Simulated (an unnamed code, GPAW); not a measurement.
# Geometry or basis: what sets the conductance of a Fe chain with one Au atom in line, part 2 of 4

Wanted: T(E) of a Fe chain with one Au atom in line at a relaxed geometry in two programs, beside the unrelaxed structure.

GPAW 26.7.0 and the unnamed code; unnamed-code plane waves; relaxation of the junction with the lead ends held; PAW set soft_1 (the session's first sound run).

So far. Step 2 (Relaxation): The relaxation lowered the energy of the cell by 0.542 eV.

## (3) Plane waves, PBE

A plane-wave run comes first: its basis does not favour the atoms, so it serves as the reference for the orbital bases.

This step: unnamed-code plane waves; Landauer transmission by layers, zero bias; PAW set soft_1 (unnamed code).

Input file input.yaml:

```yaml
crystal:
  lattice:
    - [9.0, 0.0, 0.0]
    - [0.0, 9.0, 0.0]
    - [0.0, 0.0, 29.5922]
  atoms:
    - { symbol: Fe, position: [0.5, 0.5, 0.0381857381], spin: 3.0 }
    - { symbol: Fe, position: [0.5, 0.5, 0.1145572144], spin: 3.0 }
    - { symbol: Fe, position: [0.5, 0.5, 0.1909286907], spin: 3.0 }
    - { symbol: Fe, position: [0.5, 0.5, 0.2673001669], spin: 3.0 }
    - { symbol: Fe, position: [0.5834244116, 0.3725160984, 0.3300086054], spin: 3.0 }
    - { symbol: Fe, position: [0.5132027224, 0.4778614349, 0.3921448041], spin: 3.0 }
    - { symbol: Au, position: [0.5181127772, 0.4702732958, 0.4794039808] }
    - { symbol: Fe, position: [0.5061435762, 0.4892232341, 0.5682985685], spin: 3.0 }
    - { symbol: Fe, position: [0.5054685403, 0.4905317946, 0.6409342746], spin: 3.0 }
    - { symbol: Fe, position: [0.5, 0.5, 0.7326998331], spin: 3.0 }
    - { symbol: Fe, position: [0.5, 0.5, 0.8090713093], spin: 3.0 }
    - { symbol: Fe, position: [0.5, 0.5, 0.8854427856], spin: 3.0 }
    - { symbol: Fe, position: [0.5, 0.5, 0.9618142619], spin: 3.0 }
magnetization:
  spin_polarized: true
kpoints:
  mp_grid: { grid: [1, 1, 3] }
hamiltonian:
  xc: pbe
  pseudopotentials: { kind: paw, paw: { folder: soft_1 } }
scf:
  occupations: { method: fermi_dirac, width: 0.1 }
output:
  transmission:
    leads: [[0, 1]]
    e_range: [-2, 2]
    de: 0.025
    kmesh: [1, 1]
    reduced_basis: true
  write_potential: true
  write_density: true
  volumetric_format: npy
```

The run is started by

```sh
$ dft run input.yaml --threads 4 --pin off --max-ram 8192MiB --backend cpu --events-out ev --progress --plain --runs-dir out
```

Numbers of over 12 decimals in the logs are rounded to 6 here.

The program printed:

```text
[...]
Crystal: 13 atoms, lattice volume = 2396.968 Å³
Basis set: ecut = 420 eV, 46839 PW (Γ)
Bands: 149, of which v1, the nominal top of the filled ones, is band 106 counted from 1 (105 counted from 0)
Symmetry: 1 space group operations
[...]
k-points: 2 of 3 (time reversal used)
[...]
Starting moments: Σ|m| = 36 μB on 12 of 13 sites
[...]
SCF iter   1: F=—  HF=-66868.512497 eV  |F-HF|=—  |Δ(HF+E_count)|=         —  Δρ=2.37e-2 (↑2.37e-2 ↓1.58e-2)  dr2=2.05e1  dr2_m=5.49e0  M=40.953 μB ∫|m|=41.092 μB  β_m=0.30  ethr=3.10e-3  ⟨swp⟩=9.0  Hψ=2705  notcnv=0  defer=18
[...]
SCF iter  49: F=-66878.220684 eV  HF=-66878.220684 eV  |F-HF|=8.99e-8  |Δ(HF+E_count)|=   1.80e-7  Δρ=1.59e-6 (↑4.73e-7 ↓1.59e-6)  dr2=9.93e-8  dr2_m=1.02e-8  M=39.842 μB ∫|m|=40.496 μB  ethr=1.47e-11  ⟨swp⟩=16.2  Hψ=3046  notcnv=0
SCF 1 converged in 49 iterations: F = -66878.220684 eV  dr2 = 9.93e-8
[...]
transmission: 74 of 444 steps passed
transmission: 111 of 444 steps passed
[...]
transmission: 444 of 444 steps passed
[...]
SCF iter   3: F=—  HF=-66878.218163 eV  |F-HF|=—  |Δ(HF+E_count)|=   7.68e-3  Δρ=3.31e-4 (↑5.49e-5 ↓3.31e-4)  dr2=6.23e-3  dr2_m=5.33e-4  M=39.842 μB ∫|m|=40.493 μB  ethr=4.74e-7  ⟨swp⟩=1.0  Hψ=1679  notcnv=0
[...]
WARN: The output density's exchange-correlation potential varies sharply where the density is thin. Do not read a vacuum level from v_tot or v_xc, or from such a field of the output density. On a cell that repeats whose density bears no net charge and no dipole along the vacuum's axis use v_es (v_loc + v_h of the components); under efield.dipole_correction with no amplitude use v_es + v_field, which holds any externa [...]
SCF converged after 49 iterations
Magnetization: 39.8417 μB (125.4208 up, 85.5792 down)
Absolute magnetization: 40.4991 μB (∫|ρ↑−ρ↓|, with the PAW one-centre terms)
[...]
Per-site moments (μB) at R_I (Å): [(2.946047, 0.932250), (2.962154, 0.932250), (2.941210, 0.932250), (2.917597, 0.932250), (2.757349, 0.892309), (2.972188, 0.892309), (0.054944, 1.065682), (3.008436, 0.886665), (2.945792, 0.886665), (3.037007, 0.932250), (2.966623, 0.932250), (2.944733, 0.932250), (2.966531, 0.932250)]
Free energy (F): -66878.220684 eV
[...]
Internal energy: -66877.348673 eV  (E = F + TS)
E sigma→0 (E₀):  -66877.784679 eV
Entropy (-TS):   -0.872011 eV (-67.078 meV/atom)
Fermi energy:    -2.504116 eV
[...]
--- Band table (eV) ---
  k-point 0 ↑: bands = [... 102 lower, -4.7433, -4.6716, -4.6563, -4.6213, -4.5557, -4.4075, -4.2802, -4.2470, ... 39 higher]
  k-point 1 ↑: bands = [... 102 lower, -4.7746, -4.7131, -4.6251, -4.5954, -4.5020, -4.3923, -4.3268, -4.2867, ... 39 higher]
  k-point 0 ↓: bands = [... 102 lower, -1.9337, -1.9010, -1.8869, -1.8674, -1.8201, -1.7647, -1.6981, -1.6712, ... 39 higher]
  k-point 1 ↓: bands = [... 102 lower, -1.9159, -1.8927, -1.8712, -1.8208, -1.7857, -1.7227, -1.7196, -1.6687, ... 39 higher]
--- Transmission ---
  basis      : 717 plane waves across, 37 finite elements along
  points     : 1, standing for a mesh of 1 x 1
  filling    : by the input's occupations and mesh, since the crystals that have channels conduct as metals do. If one of these is a semiconductor, that mesh has misplaced its level
  energies   : 161 from -2.000000 to 2.000000 eV about the Fermi level, 0.025000 eV apart; the leads are filled to 0.000000 eV, and channels, transmission and decay are at 0.000000 eV
  crystal 0  : Fe1, at the sites [0, 1], period 2.2600 Å, over 18.08 Å; its Hamiltonian steps by up to 18.9 meV
    offset         : up to 0.0000 Å between an atom of the period and one for which it stands
    filled         : 10.8 meV over the level at which it is neutral
    channels       : 1.000000e0 up, 5.000000e0 down
    conductance    : 2.8551e14 S/m² at 300 K; may be off by some 0.0 % by where its bands' edges are placed, 0.1 % from the distance to neutral
  junction   : crystal 0 to crystal 0, 0.70 to 28.03 Å
    transmission   : 8.670462e-1 up, 4.542772e-1 down
    error estimate : 2.257042e-5 up, 8.484535e-5 down from the reduction of the transverse basis, at the most 1.993521e-3 at -1.175000 eV
    conductance    : 6.1448e13 S/m² at 300 K (6.1351e13 on every other energy)
    error estimate : 0.2 % from the energy spacing and 0.0 % from band edges of the leads and from resonances (wavevectors taken as independent; lower de), 0.0 % from the reduction of the transverse basis, 4.6 % from the steps of its leads' Hamiltonians or their offsets (lay more layers), 0.2 % from the distance to neutral
    resistance     : 2.9957e-3 Ω µm² beyond half of each lead's own
```

Elapsed: 16 min, on 4 threads of Intel Xeon Platinum 8259CL at 2.50GHz (Skylake/Cascade Lake), shared host; peak memory 5.9 GiB; 52 min of CPU time.

This step gave:

```yaml
free_energy: -66878.2207 eV
lead_level: 0 eV from the Fermi level
transmission_at_the_fermi_level_spin_up: 0.8670
transmission_at_the_fermi_level_spin_down: 0.4543
lead_channels_spin_up: 1
lead_channels_spin_down: 5
step_of_the_potential_along_the_lead: 18.9 meV
offset_of_the_lead: 0 Å
filling_of_the_lead_less_its_bulk_value_in_size: 10.8 meV
conductance: 0.6424 G₀
```

Each spin. The transmission, zone mean by energy, zero at the Fermi level:

| energy (eV) | T, spin up | T, spin down |
| --- | --- | --- |
| -2.000 | 1.09 | 0.0472 |
| -1.900 | 1.11 | 0.331 |
| -1.800 | 1.17 | 0.654 |
| -1.700 | 1.54 | 0.869 |
| -1.600 | 2.59 | 0.949 |
| -1.575 | 2.65 | 0.950 |
| -1.500 | 2.21 | 0.924 |
| -1.400 | 1.82 | 0.838 |
| -1.300 | 0.996 | 0.711 |
| -1.200 | 1.03 | 0.796 |
| -1.100 | 0.687 | 0.828 |
| -1.000 | 0.869 | 0.933 |
| -0.900 | 0.934 | 0.904 |
| -0.800 | 0.923 | 0.726 |
| -0.700 | 0.909 | 1.00 |
| -0.600 | 0.894 | 0.379 |
| -0.500 | 0.882 | 0.290 |
| -0.400 | 0.873 | 0.00634 |
| -0.300 | 0.867 | 0.213 |
| -0.200 | 0.865 | 0.317 |
| -0.100 | 0.865 | 0.365 |
| 0.000 | 0.867 | 0.454 |
| 0.100 | 0.869 | 0.120 |
| 0.200 | 0.870 | 0.447 |
| 0.300 | 0.865 | 0.636 |
| 0.400 | 0.851 | 0.526 |
| 0.500 | 0.821 | 0.518 |
| 0.600 | 0.762 | 0.590 |
| 0.700 | 0.652 | 0.700 |
| 0.800 | 0.453 | 0.834 |
| 0.900 | 0.156 | 0.851 |
| 1.000 | 0.00370 | 0.869 |
| 1.100 | 0.234 | 1.04 |
| 1.200 | 0.529 | 1.50 |
| 1.225 | 0.598 | 1.64 |
| 1.300 | 0.802 | 1.15 |
| 1.400 | 0.896 | 0.980 |
| 1.500 | 0.983 | 0.946 |
| 1.600 | 1.10 | 1.04 |
| 1.700 | 1.26 | 1.07 |
| 1.800 | 1.48 | 0.979 |
| 1.900 | 1.72 | 1.09 |
| 2.000 | 1.93 | 1.18 |

Each spin. Open channels, zone mean against energy, zero at the Fermi level:

| energy (eV) | channels, spin up | channels, spin down |
| --- | --- | --- |
| -2.000 | 4 | 1 |
| -1.900 | 4 | 1 |
| -1.800 | 4 | 1 |
| -1.700 | 4 | 1 |
| -1.600 | 4 | 1 |
| -1.500 | 4 | 1 |
| -1.400 | 4 | 1 |
| -1.300 | 4 | 1 |
| -1.200 | 4 | 3 |
| -1.100 | 3 | 3 |
| -1.000 | 1 | 3 |
| -0.900 | 1 | 3 |
| -0.800 | 1 | 3 |
| -0.700 | 1 | 4 |
| -0.600 | 1 | 4 |
| -0.500 | 1 | 4 |
| -0.400 | 1 | 2 |
| -0.300 | 1 | 4 |
| -0.200 | 1 | 4 |
| -0.100 | 1 | 5 |
| 0.000 | 1 | 5 |
| 0.100 | 1 | 5 |
| 0.200 | 1 | 6 |
| 0.300 | 1 | 6 |
| 0.400 | 1 | 6 |
| 0.500 | 1 | 6 |
| 0.600 | 1 | 6 |
| 0.700 | 1 | 5 |
| 0.800 | 1 | 5 |
| 0.900 | 1 | 5 |
| 1.000 | 1 | 4 |
| 1.100 | 1 | 4 |
| 1.200 | 1 | 4 |
| 1.300 | 3 | 4 |
| 1.400 | 3 | 4 |
| 1.500 | 3 | 4 |
| 1.600 | 3 | 4 |
| 1.700 | 3 | 4 |
| 1.800 | 3 | 1 |
| 1.900 | 3 | 3 |
| 2.000 | 3 | 3 |

At 0.0000 eV from the Fermi level; k in fractions of b1, b2; points that symmetry leaves. k resolved, by row:

| spin | k1 | k2 | weight | t_junction_0 | channels_crystal_0 |
| --- | --- | --- | --- | --- | --- |
| up | 0 | 0 | 1 | 0.867 | 1 |
| dn | 0 | 0 | 1 | 0.4543 | 5 |

Crystal 0, spin up, k parallel (0, 0); distinct values, listed up to 1.5 1/Å. Table of Im kz of the slowest decaying states by energy, zero at the Fermi level:

| energy (eV) | decay 1 (Å⁻¹) | decay 2 (Å⁻¹) | decay 3 (Å⁻¹) | decay 4 (Å⁻¹) |
| --- | --- | --- | --- | --- |
| -2.0000 | 0.732 | 0.855 | 1.16 | 1.16 |
| -1.7500 | 0.861 | 0.956 | 1.13 | 1.13 |
| -1.5000 | 0.958 | 1.04 | 1.11 | 1.11 |
| -1.2500 | 1.04 | 1.08 | 1.09 | 1.10 |
| -1.0000 | 0.0682 | 0.0796 | 0.201 | 1.06 |
| -0.7500 | 0.196 | 0.200 | 0.344 | 1.04 |
| -0.5000 | 0.251 | 0.253 | 0.438 | 1.02 |
| -0.2500 | 0.279 | 0.281 | 0.510 | 0.997 |
| 0.0000 | 0.290 | 0.291 | 0.569 | 0.968 |
| 0.2500 | 0.286 | 0.287 | 0.619 | 0.932 |
| 0.5000 | 0.268 | 0.268 | 0.662 | 0.895 |
| 0.7500 | 0.232 | 0.232 | 0.700 | 0.856 |
| 1.0000 | 0.169 | 0.170 | 0.734 | 0.815 |
| 1.2500 | 0.765 | 0.773 | 0.895 | 0.896 |
| 1.5000 | 0.728 | 0.793 | 0.880 | 0.880 |
| 1.7500 | 0.679 | 0.818 | 0.843 | 0.864 |
| 2.0000 | 0.627 | 0.802 | 0.841 | 0.847 |

Crystal 0, spin up, k parallel (0, 0). Table of Re kz of states that move upwards by energy, zero at the Fermi level:

| energy (eV) | channel 1 (Å⁻¹) | channel 2 (Å⁻¹) | channel 3 (Å⁻¹) | channel 4 (Å⁻¹) |
| --- | --- | --- | --- | --- |
| -2.0000 | -0.491 | -0.488 | 0.510 | 0.845 |
| -1.7500 | -0.401 | -0.397 | 0.597 | 0.928 |
| -1.5000 | -0.307 | -0.303 | 0.665 | 1.03 |
| -1.2500 | -0.198 | -0.193 | 0.722 | 1.18 |
| -1.0000 | 0.769 | - | - | - |
| -0.7500 | 0.811 | - | - | - |
| -0.5000 | 0.850 | - | - | - |
| -0.2500 | 0.885 | - | - | - |
| 0.0000 | 0.919 | - | - | - |
| 0.2500 | 0.951 | - | - | - |
| 0.5000 | 0.982 | - | - | - |
| 0.7500 | 1.01 | - | - | - |
| 1.0000 | 1.04 | - | - | - |
| 1.2500 | 0.0487 | 0.0502 | 1.07 | - |
| 1.5000 | 0.197 | 0.198 | 1.10 | - |
| 1.7500 | 0.283 | 0.283 | 1.13 | - |
| 2.0000 | 0.354 | 0.354 | 1.16 | - |

Crystal 0, spin dn, k parallel (0, 0); distinct values, listed up to 1.5 1/Å. Im kz of the slowest decaying states against energy, zero at the Fermi level:

| energy (eV) | decay 1 (Å⁻¹) | decay 2 (Å⁻¹) | decay 3 (Å⁻¹) | decay 4 (Å⁻¹) |
| --- | --- | --- | --- | --- |
| -2.0000 | 0.544 | 0.545 | 0.665 | 1.07 |
| -1.7500 | 0.447 | 0.449 | 0.602 | 1.02 |
| -1.5000 | 0.317 | 0.319 | 0.529 | 0.955 |
| -1.2500 | 0.441 | 0.884 | 0.965 | 1.06 |
| -1.0000 | 0.327 | 0.798 | 0.895 | 1.03 |
| -0.7500 | 0.126 | 0.692 | 0.812 | 0.994 |
| -0.5000 | 0.549 | 0.711 | 0.962 | 0.962 |
| -0.2500 | 0.310 | 0.577 | 0.928 | 0.929 |
| 0.0000 | 0.370 | 0.894 | 0.895 | 0.980 |
| 0.2500 | 0.860 | 0.860 | 0.945 | 1.09 |
| 0.5000 | 0.825 | 0.825 | 0.908 | 1.05 |
| 0.7500 | 0.256 | 0.790 | 0.790 | 0.870 |
| 1.0000 | 0.0433 | 0.519 | 0.755 | 0.756 |
| 1.2500 | 0.459 | 0.666 | 0.722 | 0.723 |
| 1.5000 | 0.624 | 0.692 | 0.693 | 0.742 |
| 1.7500 | 0.0132 | 0.0140 | 0.667 | 0.668 |
| 2.0000 | 0.236 | 0.643 | 0.648 | 0.649 |

Crystal 0, spin dn, k parallel (0, 0). Table of Re kz of states that move upwards by energy, zero at the Fermi level:

| energy (eV) | channel 1 (Å⁻¹) | channel 2 (Å⁻¹) | channel 3 (Å⁻¹) | channel 4 (Å⁻¹) | channel 5 (Å⁻¹) | channel 6 (Å⁻¹) |
| --- | --- | --- | --- | --- | --- | --- |
| -2.000 | 0.511 | - | - | - | - | - |
| -1.800 | 0.548 | - | - | - | - | - |
| -1.600 | 0.583 | - | - | - | - | - |
| -1.400 | 0.617 | - | - | - | - | - |
| -1.200 | -1.24 | -1.23 | 0.649 | - | - | - |
| -1.000 | -1.06 | -1.06 | 0.680 | - | - | - |
| -0.800 | -0.944 | -0.942 | 0.710 | - | - | - |
| -0.600 | -0.850 | -0.848 | 0.201 | 0.739 | - | - |
| -0.400 | -0.766 | 0.343 | - | - | - | - |
| -0.200 | -0.690 | -0.688 | 0.445 | 0.795 | - | - |
| 0.000 | -0.617 | -0.616 | 0.387 | 0.532 | 0.823 | - |
| 0.200 | -0.548 | -0.547 | 0.210 | 0.608 | 0.626 | 0.850 |
| 0.400 | -0.480 | -0.479 | 0.507 | 0.682 | 0.844 | 0.876 |
| 0.600 | -0.413 | -0.412 | 0.723 | 0.752 | 0.903 | 1.11 |
| 0.800 | -0.346 | -0.345 | 0.821 | 0.930 | 0.945 | - |
| 1.000 | -0.278 | -0.278 | 0.889 | 0.959 | - | - |
| 1.200 | -0.210 | -0.209 | 0.950 | 0.999 | - | - |
| 1.400 | -0.139 | -0.138 | 0.990 | 1.07 | - | - |
| 1.600 | -0.0663 | -0.0658 | 1.02 | 1.17 | - | - |
| 1.800 | 1.05 | - | - | - | - | - |
| 2.000 | 0.0712 | 0.0720 | 1.07 | - | - | - |

The electrostatic potential energy of an electron (with the applied field's), less the Fermi level, planar mean oscillates, so the rows of the table below give means over windows of 2.37 Å about each position, cut where the curve ends. Its maxima inside the range that stand out by 2 % of the span (Å: eV): 2.2: 3.71, 4.6: 3.68, 6.8: 3.67, 8.9: 3.16, 10.7: 3.28, 13.0: 4.14, 15.4: 4.21, 17.9: 3.90, 20.3: 3.85, 22.8: 3.77, 25.0: 3.72, 27.4: 3.72. Its minima: 1.2: 2.19, 3.4: 2.17, 5.6: 2.14, 8.0: 2.07, 9.8: 2.08, 11.5: 2.19, 14.2: 2.77, 16.9: 2.39, 18.9: 2.29, 21.6: 2.16, 24.0: 2.22, 26.2: 2.18, 28.4: 2.20.

The electrostatic potential energy of an electron (with the applied field's), less the Fermi level, planar mean by z; means over each step:

| z (Å) | electrostatic potential energy of an electron (with the applied field's), less the Fermi level, planar mean (eV) |
| --- | --- |
| 1.19 | 3.00 |
| 3.56 | 2.98 |
| 5.93 | 2.95 |
| 8.29 | 2.63 |
| 10.67 | 2.56 |
| 13.04 | 3.45 |
| 15.41 | 3.54 |
| 17.77 | 3.06 |
| 20.14 | 3.25 |
| 22.52 | 2.96 |
| 24.89 | 2.95 |
| 27.25 | 2.94 |

The valence density, planar mean (density) oscillates, so the rows of the table below give means over windows of 1 Å about each position, cut where the curve ends. Its maxima inside the range that stand out by 2 % of the span (Å: e/Å³): 1.2: 0.227, 3.4: 0.230, 5.6: 0.229, 7.8: 0.227, 9.8: 0.235, 11.5: 0.228, 14.2: 0.214, 16.9: 0.227, 18.9: 0.230, 21.8: 0.224, 24.0: 0.230, 26.2: 0.229, 28.4: 0.227. Its minima: 2.2: 0.0177, 4.6: 0.0177, 6.8: 0.0181, 8.9: 0.0252, 10.7: 0.0274, 12.7: 0.0131, 15.7: 0.0120, 17.9: 0.0213, 20.3: 0.0103, 22.8: 0.0183, 25.0: 0.0176, 27.4: 0.0177.

Valence density, planar mean against z; means over each step:

| z (Å) | density (e/Å³) | rho spin (e/Å³) |
| --- | --- | --- |
| 0 | 0.0241 | 0.00246 |
| 1 | 0.154 | 0.0347 |
| 2 | 0.0355 | 0.00492 |
| 3 | 0.118 | 0.0260 |
| 4 | 0.0745 | 0.0150 |
| 5 | 0.0668 | 0.0127 |
| 6 | 0.126 | 0.0278 |
| 7 | 0.0326 | 0.00432 |
| 8 | 0.159 | 0.0342 |
| 9 | 0.0557 | 0.00966 |
| 10 | 0.148 | 0.0291 |
| 11 | 0.0807 | 0.0149 |
| 12 | 0.115 | 0.0265 |
| 13 | 0.0231 | 9.3e-4 |
| 14 | 0.162 | 4.2e-4 |
| 15 | 0.0576 | 3.5e-4 |
| 16 | 0.0374 | 0.00845 |
| 17 | 0.149 | 0.0341 |
| 18 | 0.0317 | 0.00122 |
| 19 | 0.159 | 0.0363 |
| 20 | 0.0185 | 0.00400 |
| 21 | 0.0580 | 0.0132 |
| 22 | 0.131 | 0.0293 |
| 23 | 0.0301 | 0.00263 |
| 24 | 0.158 | 0.0356 |
| 25 | 0.0248 | 0.00311 |
| 26 | 0.148 | 0.0334 |
| 27 | 0.0436 | 0.00675 |
| 28 | 0.104 | 0.0224 |
| 29 | 0.0929 | 0.0196 |

T at the Fermi level is 0.661 of 3 open channels a spin, without spin-orbit coupling, which is large for these atoms.

(Part 2 of 4 ends here.)

[Logs are printed without paths, hosts, clocks, repeated set-up lines and the standing remarks that a program may print on its own settings, such as how far it seeks lower states.]

[Hosts, paths, dates, database ids (printed as entryN), source tags and the programs' standing remarks are cut or masked in the printed files.]
